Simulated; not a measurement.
# Lattice dynamics of CaS (model cell, started as zinc blende)

How does CaS (model cell, started as zinc blende) vibrate, and is this structure a minimum?

Main program and level: unnamed code; DFT PBEsol, scalar-relativistic, plane waves, PAW; PAW set soft_1.

The structure was built from a prototype and need not be the compound's stable phase.

## Step 1: The starting structure

It takes space group F-43m (No. 216, cubic). The conventional cell has a = 6.165 Å, b = 6.165 Å, c = 6.165 Å, α = 90.00°, β = 90.00°, γ = 90.00°. Nearest to Ca lie 4 S at 2.67 Å. Nearest to S lie 4 Ca at 2.67 Å. Farther neighbours and most contacts between anions are not listed.

As a file:

```cif
data_structure
_symmetry_space_group_name_H-M 'P 1'
_symmetry_Int_Tables_number 1
_cell_length_a 4.3594
_cell_length_b 4.3594
_cell_length_c 4.3594
_cell_angle_alpha 60.000
_cell_angle_beta 60.000
_cell_angle_gamma 60.000
_cell_volume 58.58
loop_
_atom_site_label
_atom_site_type_symbol
_atom_site_fract_x
_atom_site_fract_y
_atom_site_fract_z
_atom_site_occupancy
Ca1 Ca 0.00000 0.00000 0.00000 1
S2 S 0.25000 0.25000 0.25000 1
```

## Step 2: Relaxation

Harmonic phonons are second derivatives at a point where the forces vanish, and they are wanted at zero stress, so atoms and cell are relaxed first.

Contents of input.yaml:

```yaml
crystal:
  lattice:
    - [0.0, 3.08259, 3.08259]
    - [3.08259, 0.0, 3.08259]
    - [3.08259, 3.08259, 0.0]
  atoms:
    - { symbol: Ca, position: [0.0, 0.0, 0.0] }
    - { symbol: S, position: [0.25, 0.25, 0.25] }
kpoints:
  mp_grid: { grid: [6, 6, 6] }
hamiltonian:
  xc: pbesol
  pseudopotentials: { kind: paw, paw: { folder: soft_1 }, xc_functional: pbe }
scf:
  occupations: { method: gaussian, width: 0.02 }
output:
  forces: true
  stress: true
  eigenvalues: true
relax:
  adjacent_minimum: "off"
  f_tol: 0.005
  max_steps: 80
  cell: { stress_tol: 0.05 }
```

On the command line:

```console
$ dft run input.yaml --threads 4 --pin off --max-ram 10240MiB --backend cpu --events-out ev --progress --plain --runs-dir out
```

Numbers of over 12 decimals in the logs are rounded to 6 here.

What it wrote:

```text
Engine: dft, aarch64-unknown-linux-gnu
Pseudopotentials: kind: paw
Pseudopotential: Ca, paw, valence charge 10, recommended cutoff 420 eV (normal), soft_1/Ca.paw
Pseudopotential: S, paw, valence charge 6, recommended cutoff 420 eV (normal), soft_1/S.paw
Functional definition: PBEsol
  exchange = pbesol_x
  correlation = pbesol_c
Crystal: 2 atoms, lattice volume = 58.584 Å³
Basis set: ecut = 420 eV, 1139 PW (Γ), exchange–correlation on 60×60×60 points (8 copies of the dense FFT grid, shifted against one another)
Bands: 12, of which v1, the nominal top of the filled ones, is band 8 counted from 1 (7 counted from 0)
Symmetry: 24 space group operations
Space group: F-43m (ITA 216), of the structure as read, at distance tolerance 3.9e-5 Å
k-points: 16 of 216 (time reversal used)
Non-local potential: Ca, projectors of the file, l = 0: 3, l = 1: 2, l = 2: 2
Non-local potential: S, projectors of the file, l = 0: 2, l = 1: 2, l = 2: 1
PAW form: soft (Blöchl's): semilocal exchange-correlation on the pseudo side does not see the compensation charge
PAW frozen core: Ca, regenerated for the run's functional, and the local potential with it (the file was generated under x = pbe(κ = 0.804, μ = 0.219515), c = pbe(β = 0.066725))
PAW frozen core: S, regenerated for the run's functional, and the local potential with it (the file was generated under x = pbe(κ = 0.804, μ = 0.219515), c = pbe(β = 0.066725))
PAW one-centre angular grid: Ca, 110 points (default); XC on 64 Gauss nodes
PAW one-centre angular grid: S, 110 points (default); XC on 64 Gauss nodes
Initial density: superposition of atomic densities (chi_scale 0.1, normalization cell, long waves kept (reshape's long-wave potential 0.00 eV rms))
Initial wavefunctions: pseudopotential atomic-orbital guess
Functional: x = pbesol(κ = 0.804, μ = 0.123457), c = pbesol(β = 0.046)
SCF iter   1: F=—  HF=-2682.875078 eV  |F-HF|=—  |Δ(HF+E_count)|=         —  Δρ=3.58e-2  dr2=1.24e0  ethr=3.10e-3  ⟨swp⟩=8.0  Hψ=1594  notcnv=0
preconditioner: auto → none  [insulator: Δε(μ)=3.535 eV  Ē_g=7.950 eV  σ=0.020 eV  W_gap=1.00  n_scr=14 (ndim 8)  ℏωp=13.7 eV  f_vac=0.000  D(μ)=0.00/eV (n_scr^D=0)  ε∞_Penn≈4.0]
SCF iter   2: F=—  HF=-2682.400761 eV  |F-HF|=—  |Δ(HF+E_count)|=   4.74e-1  Δρ=1.18e-2  dr2=1.24e-1  ethr=3.10e-3  ⟨swp⟩=3.0  Hψ=558  notcnv=0
SCF iter   3: F=—  HF=-2682.393825 eV  |F-HF|=—  |Δ(HF+E_count)|=   6.94e-3  Δρ=5.71e-3  dr2=1.98e-2  ethr=7.75e-4  ⟨swp⟩=2.0  Hψ=312  notcnv=0
SCF iter   4: F=—  HF=-2682.392790 eV  |F-HF|=—  |Δ(HF+E_count)|=   1.04e-3  Δρ=1.66e-3  dr2=2.19e-3  ethr=1.24e-4  ⟨swp⟩=2.6  Hψ=328  notcnv=0
SCF iter   5: F=—  HF=-2682.393407 eV  |F-HF|=—  |Δ(HF+E_count)|=   6.17e-4  Δρ=2.61e-4  dr2=6.05e-5  ethr=1.37e-5  ⟨swp⟩=2.1  Hψ=305  notcnv=0
SCF iter   6: F=—  HF=-2682.393453 eV  |F-HF|=—  |Δ(HF+E_count)|=   4.59e-5  Δρ=5.91e-5  dr2=3.41e-6  ethr=3.78e-7  ⟨swp⟩=2.1  Hψ=262  notcnv=0
SCF iter   7: F=-2682.393452 eV  HF=-2682.393452 eV  |F-HF|=3.04e-8  |Δ(HF+E_count)|=   9.79e-7  Δρ=6.59e-6  dr2=3.62e-8  ethr=6.25e-10  ⟨swp⟩=5.6  Hψ=1182  notcnv=0
SCF 1 converged in 7 iterations: F = -2682.393452 eV  dr2 = 3.62e-8
  greatest PAW one-centre occupation: 0.995 electrons in one spin orbital (limit 2), on the Ca atom at site 0 (counted from 0), in its partial waves of l = 0
relax step   1: F+E_penalty+E_count = -2682.39345211 eV  Δ(F+E_penalty+E_count) = +0.000e0 eV  max|allowed force component| = 7.806e-17 eV/Å  Δτ_max = 0.0000 Å  P = +1.338 GPa  Ω = 58.584 Å³  (7 SCF iters, dr2 threshold 1.00e-7 eV, accepted)
Crystal: 2 atoms, lattice volume = 60.789 Å³
Basis set: ecut = 420 eV, 1243 PW (Γ), exchange–correlation on 60×60×60 points (8 copies of the dense FFT grid, shifted against one another)
Initial density: handed on by an earlier stage of this run
Initial wavefunctions: those handed on with the density
iter 1 solved again at ethr=1.28e-5 eV; its pass at ethr=3.10e-3 eV (dr2=2.04e-3 eV) is discarded
SCF iter   1: F=—  HF=-2682.400689 eV  |F-HF|=—  |Δ(HF+E_count)|=         —  Δρ=1.19e-3  dr2=2.04e-3  ethr=1.28e-5  ⟨swp⟩=2.0  Hψ=1610  notcnv=0
preconditioner: auto → none  [insulator: Δε(μ)=3.593 eV  Ē_g=8.581 eV  σ=0.020 eV  W_gap=1.00  n_scr=14 (ndim 8)  ℏωp=13.5 eV  f_vac=0.062  D(μ)=0.00/eV (n_scr^D=0)  ε∞_Penn≈3.5]
SCF iter   2: F=—  HF=-2682.400310 eV  |F-HF|=—  |Δ(HF+E_count)|=   3.79e-4  Δρ=5.91e-4  dr2=3.14e-4  ethr=1.28e-5  ⟨swp⟩=2.4  Hψ=370  notcnv=0
SCF iter   3: F=—  HF=-2682.400392 eV  |F-HF|=—  |Δ(HF+E_count)|=   8.23e-5  Δρ=2.35e-4  dr2=4.87e-5  ethr=1.97e-6  ⟨swp⟩=2.0  Hψ=257  notcnv=0
SCF iter   4: F=—  HF=-2682.400409 eV  |F-HF|=—  |Δ(HF+E_count)|=   1.64e-5  Δρ=7.15e-5  dr2=4.51e-6  ethr=3.04e-7  ⟨swp⟩=2.1  Hψ=252  notcnv=0
SCF iter   5: F=-2682.400412 eV  HF=-2682.400412 eV  |F-HF|=2.28e-7  |Δ(HF+E_count)|=   3.23e-6  Δρ=1.73e-5  dr2=1.67e-7  ethr=1.25e-9  ⟨swp⟩=5.0  Hψ=1104  notcnv=0
SCF 2 converged in 5 iterations: F = -2682.400412 eV  dr2 = 1.67e-7
relax step   2: F+E_penalty+E_count = -2682.40041228 eV  Δ(F+E_penalty+E_count) = -6.960e-3 eV  max|allowed force component| = 8.558e-17 eV/Å  Δτ_max = 0.0000 Å  P = -0.270 GPa  Ω = 60.789 Å³  energy of the carried Pulay correction = -6.807e-5 eV  (5 SCF iters, dr2 threshold 2.00e-7 eV, accepted)
Crystal: 2 atoms, lattice volume = 60.408 Å³
iter 1 solved again at ethr=3.59e-7 eV; its pass at ethr=3.10e-3 eV (dr2=5.75e-5 eV) is discarded
SCF iter   1: F=—  HF=-2682.400766 eV  |F-HF|=—  |Δ(HF+E_count)|=         —  Δρ=2.04e-4  dr2=5.84e-5  ethr=3.59e-7  ⟨swp⟩=2.0  Hψ=1581  notcnv=0
preconditioner: auto → none  [insulator: Δε(μ)=3.585 eV  Ē_g=8.562 eV  σ=0.020 eV  W_gap=1.00  n_scr=14 (ndim 8)  ℏωp=13.5 eV  f_vac=0.040  D(μ)=0.00/eV (n_scr^D=0)  ε∞_Penn≈3.5]
SCF iter   2: F=—  HF=-2682.400758 eV  |F-HF|=—  |Δ(HF+E_count)|=   8.23e-6  Δρ=9.87e-5  dr2=8.30e-6  ethr=3.59e-7  ⟨swp⟩=2.2  Hψ=304  notcnv=0
SCF iter   3: F=—  HF=-2682.400759 eV  |F-HF|=—  |Δ(HF+E_count)|=   7.77e-7  Δρ=3.79e-5  dr2=1.26e-6  ethr=5.19e-8  ⟨swp⟩=2.0  Hψ=250  notcnv=0
SCF iter   4: F=-2682.400759 eV  HF=-2682.400759 eV  |F-HF|=4.25e-8  |Δ(HF+E_count)|=   1.52e-8  Δρ=1.19e-5  dr2=1.09e-7  ethr=1.14e-9  ⟨swp⟩=4.5  Hψ=933  notcnv=0
SCF 3 converged in 4 iterations: F = -2682.400759 eV  dr2 = 1.09e-7
relax step   3: F+E_penalty+E_count = -2682.40075867 eV  Δ(F+E_penalty+E_count) = -3.464e-4 eV  max|allowed force component| = 8.153e-17 eV/Å  Δτ_max = 0.0000 Å  P = -0.011 GPa  Ω = 60.408 Å³  energy of the carried Pulay correction = -5.648e-5 eV  (4 SCF iters, dr2 threshold 1.82e-7 eV, accepted)
Initial wavefunctions: pseudopotential atomic-orbital guess (no wavefunctions were taken with the density)
iter 1 solved again at ethr=6.92e-7 eV; its pass at ethr=3.10e-3 eV (dr2=1.11e-4 eV) is discarded
SCF iter   1: F=—  HF=-2682.400810 eV  |F-HF|=—  |Δ(HF+E_count)|=         —  Δρ=2.32e-5  dr2=1.30e-7  ethr=6.92e-7  ⟨swp⟩=3.0  Hψ=2088  notcnv=0
eigensolver tolerance schedule: the retry pair's looser diagonalisation over-reported the residual by 853.88 of it (diagonalisation noise at 0.24 of the residual, at the tolerance the schedule requests for it); recorded, not acted on — ethr = c·dr2/N_el stays at c = 1.0e-1
preconditioner: auto → none  [insulator: Δε(μ)=3.588 eV  Ē_g=8.568 eV  σ=0.020 eV  W_gap=1.00  n_scr=14 (ndim 8)  ℏωp=13.5 eV  f_vac=0.041  D(μ)=0.00/eV (n_scr^D=0)  ε∞_Penn≈3.5]
SCF iter   2: F=—  HF=-2682.400820 eV  |F-HF|=—  |Δ(HF+E_count)|=   9.16e-6  Δρ=1.11e-5  dr2=2.51e-8  ethr=8.10e-10  ⟨swp⟩=2.1  Hψ=320  notcnv=0
SCF iter   3: F=—  HF=-2682.400820 eV  |F-HF|=—  |Δ(HF+E_count)|=   2.64e-7  Δρ=4.31e-6  dr2=7.46e-9  ethr=1.57e-10  ⟨swp⟩=2.1  Hψ=245  notcnv=0
SCF iter   4: F=—  HF=-2682.400820 eV  |F-HF|=—  |Δ(HF+E_count)|=   3.32e-8  Δρ=4.27e-7  dr2=3.48e-11  ethr=4.66e-11  ⟨swp⟩=2.0  Hψ=256  notcnv=0
SCF iter   5: F=-2682.400820 eV  HF=-2682.400820 eV  |F-HF|=5.37e-11  |Δ(HF+E_count)|=  4.24e-10  Δρ=1.45e-7  dr2=3.95e-12  ethr=1.00e-12  ⟨swp⟩=6.9  Hψ=850  notcnv=0
SCF 4 converged in 5 iterations: F = -2682.400820 eV  dr2 = 3.95e-12
relax step   4: F+E_penalty+E_count = -2682.40081990 eV  Δ(F+E_penalty+E_count) = -6.123e-5 eV  max|allowed force component| = 9.859e-17 eV/Å  Δτ_max = 0.0000 Å  P = -0.010 GPa  Ω = 60.408 Å³  stress off target by 1.05e-2 GPa  SCF on the basis re-selected at this cell (its energy is not comparable with the rows above)  (5 SCF iters)
basis re-selected at this cell: Δ(F+E_penalty+E_count) = -6.123e-5 eV, ΔP = +0.000 GPa vs the last step (what re-selecting the basis moved, of the pressure what is left beyond the Pulay correction that the steps carried, after the strain that the cell walked since its last selection, with what the two solves' SCF thresholds leave and, on support functions, any second-order correction that the steps lacked; it is no m [...]
SCF converged after 5 iterations
Free energy (F): -2682.400820 eV
Harris-Foulkes:  -2682.400820 eV  (|F-HF|=5.37e-11)
Internal energy: -2682.400820 eV  (E = F + TS)
E sigma→0 (E₀):  -2682.400820 eV
Fermi energy:    4.344674 eV
--- Per-component energies (eV) ---
  E_band       = -174.001895
  E_kinetic    = 360.641806
  E_local      = -1034.348903  (includes V_loc(G=0)·N_el)
  E_nonlocal   = 125.543493
  E_hartree    = 348.855387
  E_xc         = -215.347480
  E_vxc        = -241.498163  (∫ρ·V_xc dr)
  E_paw        = -1435.906946  (= ΣΔE_a)
  E_vpaw       = -82.050885  (= ΣTr[D̂ρ^β])
  E_aug_tail   = -0.000005  (compensation charges beyond the density's cutoff)
  E_ewald      = -832.018916
  E_core_change = 0.180744  (= ΣΔE_core)
  E_smearing   = -0.000000  (= −TS)
  E_closure    = 0.000000  (closes the sum)
  Σ components = -2682.400820   (vs F -2682.400820, Δ=0.00e0)
--- Forces (eV/Å), atoms counted from 1 ---
  atom   1  Ca    -0.00000000    -0.00000000    -0.00000000
  atom   2  S      0.00000000     0.00000000     0.00000000
  max |Σ_I F_I| component: 1.91e-16 eV/Å
--- Stress (GPa, compression-positive) ---
       -0.010499      -0.000000      -0.000000
       -0.000000      -0.010499       0.000000
       -0.000000       0.000000      -0.010499
  P = ⅓ Tr σ = -0.0105 GPa (-0.105 kbar)
--- Band table (eV; the first three rows and the last of 16) ---
  k-point 0: bands = [... 4 lower, -7.4074, 2.3828, 2.3828, 2.3828, 6.1387, 8.4027, 8.4027, 10.5496]
  k-point 1: bands = [... 4 lower, -7.3204, 2.0079, 2.4169, 2.4169, 6.8991, 8.2563, 8.2563, 10.1797]
  k-point 2: bands = [... 4 lower, -7.1454, 1.5176, 2.4761, 2.4761, 7.9097, 8.2796, 8.2796, 9.4230]
  k-point 15: bands = [... 4 lower, -6.9457, 1.5491, 2.1875, 2.5083, 6.4377, 7.8712, 9.1111, 9.4190]
--- Relaxed structure (3 steps of the walk, 3 accepted, 1 SCFs on fresh bases) ---
  F+E_penalty+E_count = -2682.40081990 eV   max|allowed force component| = 9.859e-17 eV/Å   (the final SCF, on the basis selected at the relaxed cell)
  cell:  # Å, volume = 60.4079 Å³
    - [0, 3.114257, 3.114257]
    - [3.114257, 0, 3.114257]
    - [3.114257, 3.114257, 0]
  atoms:
    - { symbol: Ca, position: [0, 0, 0] }
    - { symbol: S, position: [0.25, 0.25, 0.25] }
```

The job ended after 1.8 s (4 threads of Arm Neoverse V2, shared host; peak memory 0.32 GiB).

The steps of the relaxation:

| step | energy less that of the first step (eV) | largest force component (eV/Å) | pressure (GPa) | volume (Å³) |
| --- | --- | --- | --- | --- |
| 1 | 0.0000 | 0.0000 | 1.34 | 58.58 |
| 2 | -0.0070 | 0.0000 | -0.27 | 60.79 |
| 3 | -0.0073 | 0.0000 | -0.01 | 60.41 |
| 4* | -0.0074 | 0.0000 | -0.01 | 60.41 |

Relaxation steps marked * repeat the geometry before them on a plane-wave basis chosen anew for their cell, so energy and pressure can jump there.

Forces are held to the 24 operations that the run works with; a distortion that breaks them can't arise in this run.

| conventional cell, symmetrised | before | after | change |
| --- | --- | --- | --- |
| a (Å) | 6.165 | 6.229 | +1.0 % |
| b (Å) | 6.165 | 6.229 | +1.0 % |
| c (Å) | 6.165 | 6.229 | +1.0 % |
| volume (Å³/atom) | 29.29 | 30.20 | +3.1 % |

Final coordinates:

```cif
data_structure
_symmetry_space_group_name_H-M 'P 1'
_symmetry_Int_Tables_number 1
_cell_length_a 4.4042
_cell_length_b 4.4042
_cell_length_c 4.4042
_cell_angle_alpha 60.000
_cell_angle_beta 60.000
_cell_angle_gamma 60.000
_cell_volume 60.41
loop_
_atom_site_label
_atom_site_type_symbol
_atom_site_fract_x
_atom_site_fract_y
_atom_site_fract_z
_atom_site_occupancy
Ca1 Ca 0.00000 0.00000 0.00000 1
S2 S 0.25000 0.25000 0.25000 1
```

Numbers from this step:

| Quantity | Value |
| --- | --- |
| pressure | -0.01050 GPa |
| gap on the k-mesh | 3.588 eV |
| volume per atom | 30.20 Å³ |
| direct gap on mesh | 3.728 eV |

In this step the volume went from 29.29 to 30.20 Å³/atom.

(Part 1 of 3 ends here.)

[Logs are printed without paths, hosts, clocks, repeated set-up lines and the standing remarks that a program may print on its own settings, such as how far it seeks lower states.]

[Hosts, paths, dates, database ids (printed as entryN), source tags and the programs' standing remarks are cut or masked in the printed files.]
